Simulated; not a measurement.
# What went wrong? H-capped AlAs nanowire along [111] (60 atoms)

Program: an electronic-structure code. The cell: 15 Al, 15 As and 30 H.

input.yaml

```yaml
crystal:
  lattice:
    - [19.58599, 0.0, 0.0]
    - [0.0, 21.16708, 0.0]
    - [0.0, 0.0, 9.80514]
  atoms:
    - { symbol: Al, position: [0.39817, 0.33622, 0.99643] }
    - { symbol: As, position: [0.39761, 0.33597, 0.24869] }
    - { symbol: Al, position: [0.39699, 0.44625, 0.33115] }
    - { symbol: As, position: [0.39726, 0.44812, 0.58212] }
    - { symbol: Al, position: [0.3989, 0.66588, 0.99919] }
    - { symbol: As, position: [0.39702, 0.66517, 0.24606] }
    - { symbol: Al, position: [0.29618, 0.50254, 0.00411] }
    - { symbol: As, position: [0.2952, 0.50076, 0.24847] }
    - { symbol: Al, position: [0.39759, 0.55794, 0.66624] }
    - { symbol: As, position: [0.39781, 0.55672, 0.91578] }
    - { symbol: Al, position: [0.60221, 0.3386, 0.99585] }
    - { symbol: As, position: [0.60316, 0.33638, 0.24852] }
    - { symbol: Al, position: [0.60392, 0.44746, 0.33618] }
    - { symbol: As, position: [0.60258, 0.44612, 0.5819] }
    - { symbol: Al, position: [0.49989, 0.28301, 0.33276] }
    - { symbol: As, position: [0.50104, 0.28153, 0.58447] }
    - { symbol: Al, position: [0.49911, 0.39165, 0.66641] }
    - { symbol: As, position: [0.49881, 0.39216, 0.91481] }
    [... 36 atom lines left out ...]
    - { symbol: H, position: [0.50116, 0.78636, 0.96895] }
    - { symbol: H, position: [0.66893, 0.5919, 0.61224] }
    - { symbol: H, position: [0.76886, 0.53725, 0.94478] }
    - { symbol: H, position: [0.70462, 0.43175, 0.94674] }
    - { symbol: H, position: [0.76902, 0.46537, 0.30092] }
    - { symbol: H, position: [0.70501, 0.56875, 0.30253] }
kpoints:
  mp_grid: { grid: [1, 1, 2] }
hamiltonian:
  xc: pbe
scf:
  occupations: { method: fermi_dirac, width: 0.05 }
  eigensolver: { kind: { support_functions: { accuracy: medium, radius: 2.0 } } }
  mixing: { beta: 0.2 }
  max_iter: 100
output:
  forces: true
```

Command:

```bash
dft run input.yaml --threads 4 --pin off --max-ram 8192MiB --backend cpu --events-out ev --progress --plain --runs-dir out
```

What it wrote:

```text
Warning: scf.eigensolver.kind.support_functions: disabling space-group detection — the functions' gradient is summed over unrotated k-points, so no spatial operation reduces the k-mesh or symmetrises the density; time reversal is kept, so that k and −k are solved as one point where they differ and the mesh holds both, and exact exchange and, on two spinor components, a DFT+U term hold to it where the run has them: [...]
settings of this run that can trade accuracy for cost: scf.eigensolver.kind.support_functions [...]
Engine: dft, aarch64-unknown-linux-gnu
Pseudopotentials: kind: paw
Pseudopotential: Al, paw, valence charge 3, recommended cutoff 420 eV (normal), Al.paw
Pseudopotential: As, paw, valence charge 15, recommended cutoff 420 eV (normal), As.paw
Pseudopotential: H, paw, valence charge 1, recommended cutoff 420 eV (normal), H.paw
[... 5 lines on functional and potentials left out ...]
Error: SCF: the radius of support functions is under 4.07 Å, the least for these sites at the functions' level (scf.eigensolver.kind.support_functions.accuracy). Use scf.eigensolver.kind: auto, or type scf.eigensolver.kind.support_functions.radius at least as long, [...]
```

Elapsed: 1.6 s, on 4 threads of Arm Neoverse V2, shared host; peak memory 0.53 GiB.

What is at fault here, and what would mend it?

A radius far too short: support_functions.radius = 2.0.

The fix is to leave the radius at the level's default.

The run ended with an error.

[Logs are printed without paths, hosts, clocks, repeated set-up lines and the standing remarks that a program may print on its own settings, such as how far it seeks lower states.]

[Hosts, paths, dates, database ids (printed as entryN), source tags and the programs' standing remarks are cut or masked in the printed files.]
